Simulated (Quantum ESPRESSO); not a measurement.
# SiGe ([001] superlattice of 4 + 4 atomic layers, cell built by hand): band edges, effective masses and transport

Wanted: the gap, valleys, effective masses and constant-relaxation-time transport of SiGe ([001] superlattice of 4 + 4 atomic layers, cell built by hand).

Method: DFT PBEsol, scalar-relativistic, plane waves, GBRV ultrasoft pseudopotentials, in Quantum ESPRESSO 7.5.

The structure was built from a prototype and need not be the compound's stable phase.

## (1) Starting point

It takes space group Pmma (No. 51, orthorhombic). The conventional cell has a = 3.920 Å, b = 3.920 Å, c = 11.080 Å, α = 90.00°, β = 90.00°, γ = 90.00°. Si has 2 Ge at 2.40 Å and 2 Si at 2.40 Å nearest. Si has 4 Si at 2.40 Å nearest. Ge has 2 Si at 2.40 Å and 2 Ge at 2.40 Å nearest. Nearest to Ge lie 4 Ge at 2.40 Å. Farther neighbours are not listed.

Coordinates:

```cif
data_structure
_symmetry_space_group_name_H-M 'Pmma'
_symmetry_Int_Tables_number 51
_cell_length_a 3.9200
_cell_length_b 3.9200
_cell_length_c 11.0800
_cell_angle_alpha 90.000
_cell_angle_beta 90.000
_cell_angle_gamma 90.000
_cell_volume 170.26
loop_
_atom_site_label
_atom_site_type_symbol
_atom_site_symmetry_multiplicity
_atom_site_Wyckoff_symbol
_atom_site_fract_x
_atom_site_fract_y
_atom_site_fract_z
_atom_site_occupancy
Si1 Si 2 e 0.75000 0.00000 0.81250 1
Si2 Si 2 f 0.75000 0.50000 0.93750 1
Ge1 Ge 2 e 0.75000 0.00000 0.31250 1
Ge2 Ge 2 f 0.75000 0.50000 0.43750 1
```

## (2) A first look on a coarse mesh

A cheap first run: it tells metal from semiconductor and sets the mesh and the occupations of what follows.

File probe.in:

```
 &control
    calculation='scf',
    prefix='x',
    outdir='./tmp',
    pseudo_dir='./pseudo',
    tprnfor=.true.,
    tstress=.true.,
    verbosity='high',
 /
 &system
    ibrav=0,
    nat=8,
    ntyp=2,
    ecutwfc=45.0,
    ecutrho=270.0,
    occupations='smearing',
    smearing='gaussian',
    degauss=0.01,
 /
 &electrons
    conv_thr=1.0d-07,
    mixing_beta=0.7,
    electron_maxstep=100,
 /
ATOMIC_SPECIES
 Si     28.0850  Si.upf
 Ge     72.6300  Ge.upf
CELL_PARAMETERS angstrom
     3.920000000    0.000000000    0.000000000
     0.000000000    3.920000000    0.000000000
     0.000000000    0.000000000   11.080000000
ATOMIC_POSITIONS crystal
 Si     0.750000000   0.000000000   0.812500000
 Si     0.750000000   0.500000000   0.937500000
 Si     0.250000000   0.500000000   0.062500000
 Si     0.250000000   0.000000000   0.187500000
 Ge     0.750000000   0.000000000   0.312500000
 Ge     0.750000000   0.500000000   0.437500000
 Ge     0.250000000   0.500000000   0.562500000
 Ge     0.250000000   0.000000000   0.687500000
K_POINTS automatic
 6 6 2 0 0 0
```

Launch:

```sh
> OMP_NUM_THREADS=1 mpirun -n 4 pw.x -nk 4 -in probe.in > probe.out
```

Log:

```text
Program PWSCF v.7.5

     This program is part of the open-source Quantum ESPRESSO suite
     for quantum simulation of materials; please cite
         "P. Giannozzi et al., J. Phys.:Condens. Matter 21 395502 (2009);
         "P. Giannozzi et al., J. Phys.:Condens. Matter 29 465901 (2017);
         "P. Giannozzi et al., J. Chem. Phys. 152 154105 (2020);
     in publications or presentations arising from this work. More details at

     Message from routine setup:
     using ibrav=0 with symmetry is DISCOURAGED, use correct ibrav instead

     G-vector sticks info
     --------------------
     sticks:   dense  smooth     PW     G-vecs:    dense   smooth      PW
     Sum        1185     793    241                86197    46857    7689

     Using Slab Decomposition

     bravais-lattice index     =            0
     lattice parameter (alat)  =       7.4077  a.u.
     unit-cell volume          =    1148.9695 (a.u.)^3
     number of atoms/cell      =            8
     number of atomic types    =            2
     number of electrons       =        72.00
     number of Kohn-Sham states=           43
     kinetic-energy cutoff     =      45.0000  Ry
     charge density cutoff     =     270.0000  Ry
     scf convergence threshold =      1.0E-07
     mixing beta               =       0.7000
     number of iterations used =            8  plain     mixing
     Exchange-correlation= SLA  PW   PSX  PSC
                           (   1   4  10   8   0   0   0)

     celldm(1)=   7.407726  celldm(2)=   0.000000  celldm(3)=   0.000000
     celldm(4)=   0.000000  celldm(5)=   0.000000  celldm(6)=   0.000000

     crystal axes: (cart. coord. in units of alat)
               a(1) = (   1.000000   0.000000   0.000000 )
               a(2) = (   0.000000   1.000000   0.000000 )
               a(3) = (   0.000000   0.000000   2.826531 )

     reciprocal axes: (cart. coord. in units 2 pi/alat)
               b(1) = (  1.000000  0.000000  0.000000 )
               b(2) = (  0.000000  1.000000  0.000000 )
               b(3) = (  0.000000  0.000000  0.353791 )

     PseudoPot. # 1 for Si read from file:
     ./pseudo/Si.upf
     Pseudo is Ultrasoft + core correction, Zval =  4.0
     Using radial grid of  899 points,  6 beta functions with:
                l(1) =   0
                l(2) =   0
                l(3) =   1
                l(4) =   1
                l(5) =   2
                l(6) =   2
     Q(r) pseudized with  8 coefficients,  rinner =    0.900   0.900   0.900
                                                       0.900   0.900

     PseudoPot. # 2 for Ge read from file:
     ./pseudo/Ge.upf
     Pseudo is Ultrasoft + core correction, Zval = 14.0
     Using radial grid of  873 points,  6 beta functions with:
                l(1) =   0
                l(2) =   0
                l(3) =   1
                l(4) =   1
                l(5) =   2
                l(6) =   2
     Q(r) pseudized with  8 coefficients,  rinner =    1.400   1.400   1.400
                                                       1.400   1.400

     atomic species   valence    mass     pseudopotential
     Si                4.00    28.08500     Si( 1.00)
     Ge               14.00    72.63000     Ge( 1.00)

      8 Sym. Ops., with inversion, found ( 4 have fractional translation)

                                    s                        frac. trans.

      isym =  1     identity

 cryst.   s( 1) = (     1          0          0      )
                  (     0          1          0      )
                  (     0          0          1      )

 cart.    s( 1) = (  1.0000000  0.0000000  0.0000000 )
                  (  0.0000000  1.0000000  0.0000000 )
                  (  0.0000000  0.0000000  1.0000000 )

      isym =  2     180 deg rotation - cart. axis [0,0,1]

 cryst.   s( 2) = (    -1          0          0      )    f =(  0.5000000 )
                  (     0         -1          0      )       (  0.0000000 )
                  (     0          0          1      )       (  0.0000000 )

 cart.    s( 2) = ( -1.0000000  0.0000000  0.0000000 )    f =(  0.5000000 )
                  (  0.0000000 -1.0000000  0.0000000 )       (  0.0000000 )
                  (  0.0000000  0.0000000  1.0000000 )       (  0.0000000 )

      isym =  3     180 deg rotation - cart. axis [0,1,0]

 cryst.   s( 3) = (    -1          0          0      )
                  (     0          1          0      )
                  (     0          0         -1      )

 cart.    s( 3) = ( -1.0000000  0.0000000  0.0000000 )
                  (  0.0000000  1.0000000  0.0000000 )
                  (  0.0000000  0.0000000 -1.0000000 )

      isym =  4     180 deg rotation - cart. axis [1,0,0]

 cryst.   s( 4) = (     1          0          0      )    f =(  0.5000000 )
                  (     0         -1          0      )       (  0.0000000 )
                  (     0          0         -1      )       (  0.0000000 )

 cart.    s( 4) = (  1.0000000  0.0000000  0.0000000 )    f =(  0.5000000 )
                  (  0.0000000 -1.0000000  0.0000000 )       (  0.0000000 )
                  (  0.0000000  0.0000000 -1.0000000 )       (  0.0000000 )

      isym =  5     inversion

 cryst.   s( 5) = (    -1          0          0      )
                  (     0         -1          0      )
                  (     0          0         -1      )

 cart.    s( 5) = ( -1.0000000  0.0000000  0.0000000 )
                  (  0.0000000 -1.0000000  0.0000000 )
                  (  0.0000000  0.0000000 -1.0000000 )

      isym =  6     inv. 180 deg rotation - cart. axis [0,0,1]

 cryst.   s( 6) = (     1          0          0      )    f =(  0.5000000 )
                  (     0          1          0      )       (  0.0000000 )
                  (     0          0         -1      )       (  0.0000000 )

 cart.    s( 6) = (  1.0000000  0.0000000  0.0000000 )    f =(  0.5000000 )
                  (  0.0000000  1.0000000  0.0000000 )       (  0.0000000 )
                  (  0.0000000  0.0000000 -1.0000000 )       (  0.0000000 )

      isym =  7     inv. 180 deg rotation - cart. axis [0,1,0]

 cryst.   s( 7) = (     1          0          0      )
                  (     0         -1          0      )
                  (     0          0          1      )

 cart.    s( 7) = (  1.0000000  0.0000000  0.0000000 )
                  (  0.0000000 -1.0000000  0.0000000 )
                  (  0.0000000  0.0000000  1.0000000 )

      isym =  8     inv. 180 deg rotation - cart. axis [1,0,0]

 cryst.   s( 8) = (    -1          0          0      )    f =(  0.5000000 )
[...]
occupation numbers
[...]
k = 0.1667-0.5000 0.0000 (  5876 PWs)   bands (ev):

[...]
occupation numbers
[...]
k = 0.1667-0.5000-0.1769 (  5856 PWs)   bands (ev):

[...]
occupation numbers
[...]
k = 0.3333 0.3333 0.0000 (  5879 PWs)   bands (ev):

[...]
occupation numbers
[...]
k = 0.3333 0.3333-0.1769 (  5862 PWs)   bands (ev):

[...]
occupation numbers
[...]
k = 0.3333-0.5000 0.0000 (  5876 PWs)   bands (ev):

[...]
k = 0.3333-0.5000-0.1769 (  5876 PWs)   bands (ev):

[...]
k =-0.5000-0.5000 0.0000 (  5824 PWs)   bands (ev):

[...]
k =-0.5000-0.5000-0.1769 (  5872 PWs)   bands (ev):

[...]
k = 0.1667 0.0000 0.0000 (  5844 PWs)   bands (ev):

[...]
k = 0.1667 0.0000 0.1769 (  5832 PWs)   bands (ev):

[...]
k = 0.3333 0.0000 0.0000 (  5864 PWs)   bands (ev):

[...]
k = 0.3333 0.0000 0.1769 (  5848 PWs)   bands (ev):

[...]
k =-0.5000 0.0000 0.0000 (  5880 PWs)   bands (ev):

[...]
occupation numbers
[...]
k =-0.5000 0.0000 0.1769 (  5860 PWs)   bands (ev):

[...]
occupation numbers
[...]
k = 0.3333 0.1667 0.0000 (  5858 PWs)   bands (ev):

[...]
occupation numbers
[...]
k = 0.3333 0.1667 0.1769 (  5850 PWs)   bands (ev):

[...]
occupation numbers
[...]
k =-0.5000 0.1667 0.0000 (  5876 PWs)   bands (ev):

[...]
occupation numbers
[...]
k =-0.5000 0.1667 0.1769 (  5856 PWs)   bands (ev):

[...]
occupation numbers
[...]
k =-0.5000 0.3333 0.0000 (  5876 PWs)   bands (ev):

[...]
occupation numbers
[...]
k =-0.5000 0.3333 0.1769 (  5876 PWs)   bands (ev):

[...]
-16.9746 -16.9746 -16.9379 -16.9379  -2.5776  -2.5776  -1.5281  -1.5281
    -0.3123  -0.3123   0.5567   0.5567   3.3643   3.3643   3.4375   3.4375
     4.6735   4.6735   4.6746   4.6746   8.5070   8.5070   8.6540   8.6540
[...]
occupation numbers
     1.0000   1.0000   1.0000   1.0000   1.0000   1.0000   1.0000   1.0000
     1.0000   1.0000   1.0000   1.0000   1.0000   1.0000   1.0000   1.0000
     1.0000   1.0000   1.0000   1.0000   1.0000   1.0000   1.0000   1.0000
     1.0000   1.0000   1.0000   1.0000   1.0000   1.0000   1.0000   1.0000
     1.0000   1.0000   1.0000   1.0000   0.0000   0.0000   0.0000   0.0000
[...]
the Fermi energy is     7.5783 ev

!    total energy              =    -890.98646478 Ry
     estimated scf accuracy    <          5.8E-09 Ry
     smearing contrib. (-TS)   =      -0.00002525 Ry
     internal energy E=F+TS    =    -890.98643953 Ry

     The total energy is F=E-TS. E is the sum of the following terms:
     one-electron contribution =    -879.09515653 Ry
     hartree contribution      =     497.17180683 Ry
     xc contribution           =    -247.61342396 Ry
     ewald contribution        =    -261.44966587 Ry

     convergence has been achieved in   9 iterations

     Forces acting on atoms (cartesian axes, Ry/au):

     atom    1 type  1   force =     0.00000000    0.00000000    0.01777595
     atom    2 type  1   force =     0.00000000    0.00000000   -0.00007014
     atom    3 type  1   force =     0.00000000    0.00000000    0.00007014
     atom    4 type  1   force =     0.00000000    0.00000000   -0.01777595
     atom    5 type  2   force =     0.00000000    0.00000000   -0.01998235
     atom    6 type  2   force =     0.00000000    0.00000000   -0.00002193
     atom    7 type  2   force =     0.00000000    0.00000000    0.00002193
     atom    8 type  2   force =     0.00000000    0.00000000    0.01998235
     The non-local contrib.  to forces
     atom    1 type  1   force =     0.00000000    0.00000000   -0.00045026
     atom    2 type  1   force =     0.00000000    0.00000000    0.00262735
     atom    3 type  1   force =     0.00000000    0.00000000   -0.00262735
     atom    4 type  1   force =     0.00000000    0.00000000    0.00045026
     atom    5 type  2   force =     0.00000000    0.00000000    0.03164354
     atom    6 type  2   force =     0.00000000    0.00000000   -0.00842611
     atom    7 type  2   force =     0.00000000    0.00000000    0.00842611
     atom    8 type  2   force =     0.00000000    0.00000000   -0.03164354
     The ionic contribution  to forces
[...]
The local contribution  to forces
[...]
The core correction contribution to forces
[...]
The Hubbard contrib.    to forces
[...]
The SCF correction term to forces
     atom    1 type  1   force =     0.00000000    0.00000000   -0.00006101
     atom    2 type  1   force =     0.00000000   -0.00000000   -0.00002337
     atom    3 type  1   force =    -0.00000000   -0.00000000    0.00002337
     atom    4 type  1   force =     0.00000000    0.00000000    0.00006101
     atom    5 type  2   force =     0.00000000    0.00000000    0.00032604
     atom    6 type  2   force =     0.00000000   -0.00000000    0.00017113
     atom    7 type  2   force =     0.00000000   -0.00000000   -0.00017113
     atom    8 type  2   force =     0.00000000    0.00000000   -0.00032604

     Total force =     0.037823     Total SCF correction =     0.000529

     Computing stress (Cartesian axis) and pressure

          total   stress  (Ry/bohr**3)                   (kbar)     P=        0.53
   0.00000523   0.00000000   0.00000000            0.77        0.00        0.00
   0.00000000   0.00001480   0.00000000            0.00        2.18        0.00
   0.00000000   0.00000000  -0.00000921            0.00        0.00       -1.36

     kinetic stress (kbar)   6370.00      0.00      0.00
[...]
local   stress (kbar) -35919.99     -0.00      0.00
[...]
nonloc. stress (kbar)   2510.59      0.00      0.00
[...]
hartree stress (kbar)  32527.80      0.00      0.00
[...]
exc-cor stress (kbar)  10909.11      0.00      0.00
[...]
corecor stress (kbar) -16562.11     -0.00      0.00
[...]
ewald   stress (kbar)    165.38     -0.00      0.00
[...]
hubbard stress (kbar)      0.00      0.00      0.00
[...]
DFT-D   stress (kbar)      0.00      0.00      0.00
[...]
XDM     stress (kbar)      0.00      0.00      0.00
[...]
dft-nl  stress (kbar)      0.00      0.00      0.00
                                0.00      0.00      0.00
                                0.00      0.00      0.00

     TS-vdW  stress (kbar)      0.00      0.00      0.00
                                0.00      0.00      0.00
                                0.00      0.00      0.00

     MDB     stress (kbar)      0.00      0.00      0.00
                                0.00      0.00      0.00
                                0.00      0.00      0.00

     3D-RISM stress (kbar)      0.00      0.00      0.00
                                0.00      0.00      0.00
                                0.00      0.00      0.00

     Writing all to output data dir ./tmp/x.save/ :
     XML data file, charge density, pseudopotentials, collected wavefunctions

   JOB DONE.
```

It took 46 s on 4 MPI ranks of Arm Neoverse V1, shared host; peak memory 0.21 GiB; 3 min of CPU time.

This step gave:

* free energy: -12122.4884 eV
* energy per atom: -1515.3110 eV
* volume per atom: 21.28 Å³
* pressure: 0.05300 GPa
* gap on the ground-state mesh: 0.4183 eV

Force by atom:

| atom | x (eV/Å) | y (eV/Å) | z (eV/Å) | size |
| --- | --- | --- | --- | --- |
| Si1 | 0.000 | 0.000 | 0.457 | 0.457 |
| Si2 | 0.000 | 0.000 | -0.002 | 0.002 |
| Si3 | 0.000 | 0.000 | 0.002 | 0.002 |
| Si4 | 0.000 | 0.000 | -0.457 | 0.457 |
| Ge5 | 0.000 | 0.000 | -0.514 | 0.514 |
| Ge6 | 0.000 | 0.000 | -0.001 | 0.001 |
| Ge7 | 0.000 | 0.000 | 0.001 | 0.001 |
| Ge8 | 0.000 | 0.000 | 0.514 | 0.514 |

The cell starts near rest (0.1 GPa), and the mesh shows a gap of 0.42 eV.

[end of part 1 of 8]

[Launcher and loader lines and one remark on files are left out of these logs.]

[Logs are printed without paths, hosts, clocks, repeated set-up lines and the standing remarks that a program may print on its own settings, such as how far it seeks lower states.]

[Hosts, paths, dates, database ids (printed as entryN), source tags and the programs' standing remarks are cut or masked in the printed files.]
